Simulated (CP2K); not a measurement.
# NEXAFS of 2-methylimidazole from linear-response TDDFT, part 2 of 2

Where do the core excitations of 2-methylimidazole lie (C K edge), and which settings decide that?

CP2K 2026.2; core excitations of 2-methylimidazole by linear-response TDDFT with core-valence separation.

So far. Step 2 (Relaxing the start structure): The optimisation converged. Bond lengths (Å): C1–C2 1.492, C2–N3 1.327, C2–N6 1.376, N3–C4 1.382, C4–C5 1.376, C5–N6 1.384, C–H 1.083 to 1.101, N–H 1.014.

### Step 4. GW2X correction, C K edge

Level of this step: core excitations by linear-response TDDFT with core-valence separation, all-electron GAPW, PBEh(45%), GW2X correction of the core level (CP2K).

Changed: GW2X switched on. The orbitals of the earlier run with this functional and basis are copied in, so most of the SCF is skipped.

File run.inp:

```
&GLOBAL
  PROJECT mol
  RUN_TYPE ENERGY
  PRINT_LEVEL LOW
  PREFERRED_DIAG_LIBRARY SCALAPACK
&END GLOBAL
&FORCE_EVAL
  &DFT
    BASIS_SET_FILE_NAME EMSL_BASIS_SETS
    POTENTIAL_FILE_NAME POTENTIAL
    AUTO_BASIS RI_XAS MEDIUM
    CHARGE 0
    &MGRID
      CUTOFF 300
      REL_CUTOFF 50
      NGRIDS 5
    &END MGRID
    &QS
      METHOD GAPW
    &END QS
    &POISSON
      PERIODIC NONE
      PSOLVER WAVELET
    &END POISSON
    &SCF
      SCF_GUESS RESTART
      EPS_SCF 1.0E-07
      MAX_SCF 60
    &END SCF
    &XC
      &XC_FUNCTIONAL
        &HYB_GGA_XC_PBEH
          _BETA 0.45
        &END HYB_GGA_XC_PBEH
      &END XC_FUNCTIONAL
      &HF
        FRACTION 0.45
        &MEMORY
          MAX_MEMORY 4800
        &END MEMORY
      &END HF
    &END XC
    &XAS_TDP
      &DONOR_STATES
        DEFINE_EXCITED BY_INDEX
        ATOM_LIST 1 2 4 5
        STATE_TYPES 1s 1s 1s 1s
        N_SEARCH 6
        LOCALIZE
      &END DONOR_STATES
      TAMM_DANCOFF T
      N_EXCITED 30
      GRID C 150 200
      &KERNEL
        RI_REGION 3
        &XC_FUNCTIONAL
          &HYB_GGA_XC_PBEH
            _BETA 0.45
          &END HYB_GGA_XC_PBEH
        &END XC_FUNCTIONAL
        &EXACT_EXCHANGE
          FRACTION 0.45
        &END EXACT_EXCHANGE
      &END KERNEL
      &GW2X
      &END GW2X
    &END XAS_TDP
    &LOCALIZE
    &END LOCALIZE
  &END DFT
  &SUBSYS
    &CELL
      ABC 13 13 13
      PERIODIC NONE
    &END CELL
    &TOPOLOGY
      &CENTER_COORDINATES
      &END CENTER_COORDINATES
    &END TOPOLOGY
    &COORD
      C     1.868788    0.017846    0.365743
      C     0.391069    0.125215    0.193312
      N    -0.412940    0.959790    0.840285
      C    -1.685680    0.708004    0.363812
      C    -1.661511   -0.287954   -0.585482
      N    -0.329428   -0.651690   -0.684025
      H     2.182567    0.749866    1.116859
      H     2.408202    0.229227   -0.570014
      H     2.173453   -0.982609    0.708240
      H    -2.544321    1.260592    0.730704
      H    -2.433203   -0.759691   -1.181783
      H     0.043002   -1.368597   -1.297651
    &END COORD
    &KIND C
      BASIS_SET aug-cc-pVDZ
      POTENTIAL ALL
    &END KIND
    &KIND N
      BASIS_SET aug-cc-pVDZ
      POTENTIAL ALL
    &END KIND
    &KIND H
      BASIS_SET aug-cc-pVDZ
      POTENTIAL ALL
    &END KIND
  &END SUBSYS
&END FORCE_EVAL
```

Started as:

```sh
> OMP_NUM_THREADS=2 cp2k.psmp -i run.inp -o run.out
```

Numbers of over 12 decimals in the logs are rounded to 6 here.

Output:

```text
 [... SCF ...]
 Total energy:                                              -265.288307
 [...]
  # Start of calculations for donor state of type 1s for atom   2 of kind C
    The following localized MO(s) have been associated with the donor state(s)
    based on the overlap with the components of a minimal STO basis:
                                             Spin   MO index     overlap(sum)
                                                1          3          0.99576
    The next best overlap for spin 1 is 0.00000 for MO with index    1
    Mulliken population analysis retricted to the associated MO(s) yields:
                                                  Spin  MO index     charge
                                                     1         3      0.996
    - GW2X correction for donor MO with spin  1 and MO index    3:
                             iteration                convergence (eV)
                                     1                       11.554080
                                     2                        2.067829
                                     3                        0.026234
                                     4                        0.000004
      Final GW2X shift for this donor MO (eV):   5.446861
    Calculations done:
    First singlet XAS excitation energy (eV):                288.532600
    Ionization potentials for XPS (GW2X):                    293.022192
  # Start of calculations for donor state of type 1s for atom   4 of kind C
    The following localized MO(s) have been associated with the donor state(s)
    based on the overlap with the components of a minimal STO basis:
                                             Spin   MO index     overlap(sum)
                                                1          5          0.98899
    The next best overlap for spin 1 is 0.00000 for MO with index    1
    Mulliken population analysis retricted to the associated MO(s) yields:
                                                  Spin  MO index     charge
                                                     1         5      0.989
    - GW2X correction for donor MO with spin  1 and MO index    5:
                             iteration                convergence (eV)
[...]
Final GW2X shift for this donor MO (eV):   5.762534
    Calculations done:
    First singlet XAS excitation energy (eV):                288.311589
    Ionization potentials for XPS (GW2X):                    291.892911
  # Computing the RI 3-center Exchange integrals for batch    2(/   2) of 2 atoms of kind: C
  # Start of calculations for donor state of type 1s for atom   1 of kind C
    The following localized MO(s) have been associated with the donor state(s)
    based on the overlap with the components of a minimal STO basis:
                                             Spin   MO index     overlap(sum)
                                                1          6          0.99087
    The next best overlap for spin 1 is 0.00000 for MO with index    1
    Mulliken population analysis retricted to the associated MO(s) yields:
                                                  Spin  MO index     charge
                                                     1         6      0.991
    - GW2X correction for donor MO with spin  1 and MO index    6:
                             iteration                convergence (eV)
[...]
Final GW2X shift for this donor MO (eV):   6.401224
    Calculations done:
    First singlet XAS excitation energy (eV):                290.279376
    Ionization potentials for XPS (GW2X):                    292.502289
  # Start of calculations for donor state of type 1s for atom   5 of kind C
    The following localized MO(s) have been associated with the donor state(s)
    based on the overlap with the components of a minimal STO basis:
                                             Spin   MO index     overlap(sum)
                                                1          4          0.99010
    The next best overlap for spin 1 is 0.00000 for MO with index    1
    Mulliken population analysis retricted to the associated MO(s) yields:
                                                  Spin  MO index     charge
                                                     1         4      0.990
    - GW2X correction for donor MO with spin  1 and MO index    4:
                             iteration                convergence (eV)
[...]
3                        0.028699
                                     4                        0.000005
      Final GW2X shift for this donor MO (eV):   5.697896
    Calculations done:
    First singlet XAS excitation energy (eV):                288.408543
    Ionization potentials for XPS (GW2X):                    292.309654
  !===========================================================================!
  !     End of TDDFPT driven X-rays absorption spectroscopy calculations      !
  !===========================================================================!
 ENERGY| Total FORCE_EVAL ( QS ) energy [hartree]           -263.879052
```

Run time: 39 s. Hardware: 2 threads of Arm Neoverse V1, shared host; peak memory 2.1 GiB.

The closing ENERGY line (-263.879 Ha) differs from the SCF total energy (-265.288 Ha); it is printed after the GW2X step and isn't used here.

Against PBEh(45%) in aug-cc-pVDZ, the leading lines move by +6.40 eV (C1, to 290.51), +5.44 eV (C2, to 288.53), +5.76 eV (C4, to 288.31) and +5.70 eV (C5, to 288.41).

```
atom  GW2X shift (eV)  core ionisation energy (eV)  leading line (eV)  term value (eV)
  C1             6.40                       292.50             290.51             1.99
  C2             5.45                       293.02             288.53             4.49
  C4             5.76                       291.89             288.31             3.58
  C5             5.70                       292.31             288.41             3.90
```

### Step 5. Another functional, C K edge

Changed: functional from PBEh(45%) to BHandHLYP.

File run.inp:

```
&GLOBAL
  PROJECT mol
  RUN_TYPE ENERGY
  PRINT_LEVEL LOW
  PREFERRED_DIAG_LIBRARY SCALAPACK
&END GLOBAL
&FORCE_EVAL
  &DFT
    BASIS_SET_FILE_NAME EMSL_BASIS_SETS
    POTENTIAL_FILE_NAME POTENTIAL
    AUTO_BASIS RI_XAS MEDIUM
    CHARGE 0
    &MGRID
      CUTOFF 300
      REL_CUTOFF 50
      NGRIDS 5
    &END MGRID
    &QS
      METHOD GAPW
    &END QS
    &POISSON
      PERIODIC NONE
      PSOLVER WAVELET
    &END POISSON
    &SCF
      SCF_GUESS ATOMIC
      EPS_SCF 1.0E-07
      MAX_SCF 60
    &END SCF
    &XC
      &XC_FUNCTIONAL
        &HYB_GGA_XC_BHANDHLYP
        &END HYB_GGA_XC_BHANDHLYP
      &END XC_FUNCTIONAL
      &HF
        FRACTION 0.5
        &MEMORY
          MAX_MEMORY 4800
        &END MEMORY
      &END HF
    &END XC
    &XAS_TDP
      &DONOR_STATES
        DEFINE_EXCITED BY_INDEX
        ATOM_LIST 1 2 4 5
        STATE_TYPES 1s 1s 1s 1s
        N_SEARCH 6
        LOCALIZE
      &END DONOR_STATES
      TAMM_DANCOFF T
      N_EXCITED 30
      GRID C 150 200
      &KERNEL
        RI_REGION 3
        &XC_FUNCTIONAL
          &HYB_GGA_XC_BHANDHLYP
          &END HYB_GGA_XC_BHANDHLYP
        &END XC_FUNCTIONAL
        &EXACT_EXCHANGE
          FRACTION 0.5
        &END EXACT_EXCHANGE
      &END KERNEL
    &END XAS_TDP
    &LOCALIZE
    &END LOCALIZE
  &END DFT
  &SUBSYS
    &CELL
      ABC 13 13 13
      PERIODIC NONE
    &END CELL
    &TOPOLOGY
      &CENTER_COORDINATES
      &END CENTER_COORDINATES
    &END TOPOLOGY
    &COORD
      C     1.868788    0.017846    0.365743
      C     0.391069    0.125215    0.193312
      N    -0.412940    0.959790    0.840285
      C    -1.685680    0.708004    0.363812
      C    -1.661511   -0.287954   -0.585482
      N    -0.329428   -0.651690   -0.684025
      H     2.182567    0.749866    1.116859
      H     2.408202    0.229227   -0.570014
      H     2.173453   -0.982609    0.708240
      H    -2.544321    1.260592    0.730704
      H    -2.433203   -0.759691   -1.181783
      H     0.043002   -1.368597   -1.297651
    &END COORD
    &KIND C
      BASIS_SET aug-cc-pVDZ
      POTENTIAL ALL
    &END KIND
    &KIND N
      BASIS_SET aug-cc-pVDZ
      POTENTIAL ALL
    &END KIND
    &KIND H
      BASIS_SET aug-cc-pVDZ
      POTENTIAL ALL
    &END KIND
  &END SUBSYS
&END FORCE_EVAL
```

Output:

```text
 [... SCF ...]
 Total energy:                                              -265.407826
 [...]
  # Start of calculations for donor state of type 1s for atom   2 of kind C
    The following localized MO(s) have been associated with the donor state(s)
    based on the overlap with the components of a minimal STO basis:
                                             Spin   MO index     overlap(sum)
                                                1          3          0.99553
[...]
Mulliken population analysis retricted to the associated MO(s) yields:
                                                  Spin  MO index     charge
                                                     1         4      0.989
    Calculations done:
    First singlet XAS excitation energy (eV):                282.450225
  !===========================================================================!
  !     End of TDDFPT driven X-rays absorption spectroscopy calculations      !
  !===========================================================================!
 ENERGY| Total FORCE_EVAL ( QS ) energy [hartree]           -265.407826
```

It took 1.7 min on 2 threads; peak memory 2 GiB.

Against PBEh(45%) in aug-cc-pVDZ, the leading lines move by +1.62 eV (C1, to 285.73), +1.99 eV (C2, to 285.08) and +2.07 eV (C4, to 284.62); the strength of C1's goes from 0.0101 to 0.0127. For C5 the rule picks another line of the list in the two runs, so no shift is given. The next line of C1 over the strength cut lies 0.46 eV higher, against 0.77.

### Step 6. Another basis, C K edge

Changed: basis from aug-cc-pVDZ to pc-1.

File run.inp:

```
&GLOBAL
  PROJECT mol
  RUN_TYPE ENERGY
  PRINT_LEVEL LOW
  PREFERRED_DIAG_LIBRARY SCALAPACK
&END GLOBAL
&FORCE_EVAL
  &DFT
    BASIS_SET_FILE_NAME EMSL_BASIS_SETS
    POTENTIAL_FILE_NAME POTENTIAL
    AUTO_BASIS RI_XAS MEDIUM
    CHARGE 0
    &MGRID
      CUTOFF 300
      REL_CUTOFF 50
      NGRIDS 5
    &END MGRID
    &QS
      METHOD GAPW
    &END QS
    &POISSON
      PERIODIC NONE
      PSOLVER WAVELET
    &END POISSON
    &SCF
      SCF_GUESS ATOMIC
      EPS_SCF 1.0E-07
      MAX_SCF 60
    &END SCF
    &XC
      &XC_FUNCTIONAL
        &HYB_GGA_XC_PBEH
          _BETA 0.45
        &END HYB_GGA_XC_PBEH
      &END XC_FUNCTIONAL
      &HF
        FRACTION 0.45
        &MEMORY
          MAX_MEMORY 4800
        &END MEMORY
      &END HF
    &END XC
    &XAS_TDP
      &DONOR_STATES
        DEFINE_EXCITED BY_INDEX
        ATOM_LIST 1 2 4 5
        STATE_TYPES 1s 1s 1s 1s
        N_SEARCH 6
        LOCALIZE
      &END DONOR_STATES
      TAMM_DANCOFF T
      N_EXCITED 30
      GRID C 150 200
      &KERNEL
        RI_REGION 3
        &XC_FUNCTIONAL
          &HYB_GGA_XC_PBEH
            _BETA 0.45
          &END HYB_GGA_XC_PBEH
        &END XC_FUNCTIONAL
        &EXACT_EXCHANGE
          FRACTION 0.45
        &END EXACT_EXCHANGE
      &END KERNEL
    &END XAS_TDP
    &LOCALIZE
    &END LOCALIZE
  &END DFT
  &SUBSYS
    &CELL
      ABC 13 13 13
      PERIODIC NONE
    &END CELL
    &TOPOLOGY
      &CENTER_COORDINATES
      &END CENTER_COORDINATES
    &END TOPOLOGY
    &COORD
      C     1.868788    0.017846    0.365743
      C     0.391069    0.125215    0.193312
      N    -0.412940    0.959790    0.840285
      C    -1.685680    0.708004    0.363812
      C    -1.661511   -0.287954   -0.585482
      N    -0.329428   -0.651690   -0.684025
      H     2.182567    0.749866    1.116859
      H     2.408202    0.229227   -0.570014
      H     2.173453   -0.982609    0.708240
      H    -2.544321    1.260592    0.730704
      H    -2.433203   -0.759691   -1.181783
      H     0.043002   -1.368597   -1.297651
    &END COORD
    &KIND C
      BASIS_SET pc-1
      POTENTIAL ALL
    &END KIND
    &KIND N
      BASIS_SET pc-1
      POTENTIAL ALL
    &END KIND
    &KIND H
      BASIS_SET pc-1
      POTENTIAL ALL
    &END KIND
  &END SUBSYS
&END FORCE_EVAL
```

Output:

```text
 [... SCF ...]
 Total energy:                                              -265.194581
 [...]
  # Start of calculations for donor state of type 1s for atom   2 of kind C
    The following localized MO(s) have been associated with the donor state(s)
    based on the overlap with the components of a minimal STO basis:
                                             Spin   MO index     overlap(sum)
                                                1          3          0.99897
[...]
Mulliken population analysis retricted to the associated MO(s) yields:
                                                  Spin  MO index     charge
                                                     1         4      0.999
    Calculations done:
    First singlet XAS excitation energy (eV):                282.414368
  !===========================================================================!
  !     End of TDDFPT driven X-rays absorption spectroscopy calculations      !
  !===========================================================================!
 ENERGY| Total FORCE_EVAL ( QS ) energy [hartree]           -265.194581
```

It took 48 s on 2 threads; peak memory 1.3 GiB; 78 s of CPU time.

Against PBEh(45%) in aug-cc-pVDZ, the leading lines move by -0.28 eV (C2, to 282.81), -0.32 eV (C4, to 282.23) and -0.30 eV (C5, to 282.41); the strength of C2's goes from 0.0601 to 0.0644. For C1 the rule picks another line of the list in the two runs, so no shift is given. The next line of C2 over the strength cut lies 3.66 eV higher, against 3.42.

```
                     atom  energy (eV)  states  strength, one atom
 C1 (bonded to C and 3 H)       283.96       1              0.0088
                                284.38       1              0.0116
                                285.27       1              0.0354
                                285.71       1              0.0357
 C2 (bonded to C and 2 N)       282.81       1              0.0644
                                286.47       1              0.0022
                                287.53       1              0.0086
                                288.06       1              0.0156
C4 (bonded to C, N and H)       282.23       1              0.0560
                                284.49       1              0.0029
                                285.23       1              0.0173
                                285.91       1              0.0061
C5 (bonded to C, N and H)       282.41       1              0.0541
                                284.99       1              0.0209
                                286.05       1              0.0096
                                287.62       1              0.0192
```

### Step 7. The C K edge level by level

```
           level  exact exchange (%)  C1 (eV)  C2 (eV)  C4 (eV)  C5 (eV)
       PBEh(45%)                  45  284.11*   283.09   282.55   282.71
       BHandHLYP                  50  285.73*   285.08   284.62  284.87*
PBEh(45%) + GW2X                  45  290.51*   288.53   288.31   288.41
```

Leading lines; a star marks one with a weaker line over the strength cut below it.

### Step 8. Summary of results

| Quantity | Value |
| --- | --- |
| C 1s ionisation energy, PBEh(45%) + GW2X | C1 292.50, C2 293.02, C4 291.89 and C5 292.31 eV |
| C K edge, leading lines, PBEh(45%) + GW2X | C1 290.51 eV, C2 288.53 eV, C4 288.31 eV and C5 288.41 eV |

What this shows: At PBEh(45%) + GW2X the leading lines run from C4 (bonded to C, N and H) to C1 (bonded to C and 3 H) over 2.20 eV. Lines are vertical, at one geometry, with no vibrational structure. GW2X ionisation energies and lines can be off by 1 to 2 eV either way, and a good line position may hide errors that cancel. These values hold no scalar relativity, about 0.1 eV for C 1s. Rydberg lines, and the discretised continuum above threshold, depend on the basis and the box.

[Banner, clock and machine lines of the logs are left out without a mark of their own.]

[Logs are printed without paths, hosts, clocks, repeated set-up lines and the standing remarks that a program may print on its own settings, such as how far it seeks lower states.]

[Hosts, paths, dates, database ids (printed as entryN), source tags and the programs' standing remarks are cut or masked in the printed files.]
